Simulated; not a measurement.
```json
{"subject": "WSi2N4 monolayer in a perpendicular field", "lattice_ang": [[2.8898, -0.0, 0.0], [-1.4449, 2.5026, -0.0], [0.0, 0.0, 25.0769]], "atoms": [["N", 0.0, 1.0, 0.3589], ["Si", 0.3333, 0.6667, 0.3798], ["N", 0.3333, 0.6667, 0.4496], ["W", 0.0, 1.0, 0.5], ["N", 0.3333, 0.6667, 0.5504], ["Si", 0.3333, 0.6667, 0.6202], ["N", 0.0, 1.0, 0.6411]], "method": "plane-wave DFT, PBE-D3(BJ), built-in PAW (and 10 further levels or steps)", "program": "unnamed code", "settings_of_one_run": "cutoff 420 eV, 18×18×1 k-mesh, smearing width 0.05 eV, 1 layers, stack WSi2N4 monolayer", "cost": "19 runs, 3 min in all on 4 threads of AMD EPYC 9R45, shared host (the runs of this entry)", "notes": "The program’s warnings: xc potential rough in thin density. Across the functionals the thickness runs from 7.68 to 7.85 Å; those runs use a coarser k-mesh, so they are to be compared with each other. Semilocal functionals give gaps that are too small, and excitons are not included. Spin-orbit coupling is left out, which matters for the bands of elements this heavy. The outer anions sit over the metal atoms, one of several polytypes of such layers and not the lowest for every compound.", "results": {"gap_without_field": "2.43 eV", "ionisation_energy_upper_face": "5.34 eV", "electron_affinity_upper_face": "2.91 eV", "equivalent_conductor_thickness_atoms_held": "7.84 Å", "equivalent_conductor_thickness_atoms_relaxed": "8.49 Å", "equivalent_conductor_thickness_lda": "7.85 Å", "equivalent_conductor_thickness_pbe": "7.84 Å", "equivalent_conductor_thickness_r2scan": "7.75 Å", "equivalent_conductor_thickness_hse06": "7.68 Å"}}
```

[Logs are printed without paths, hosts, clocks, repeated set-up lines and the standing remarks that a program may print on its own settings, such as how far it seeks lower states.]

[Hosts, paths, dates, database ids (printed as entryN), source tags and the programs' standing remarks are cut or masked in the printed files.]

[Maps of the electrostatic potential energy from the program leave out the sawtooth potential of an applied field or a dipole correction, so their vacuum need not be flat; planar profiles and work functions include it.]
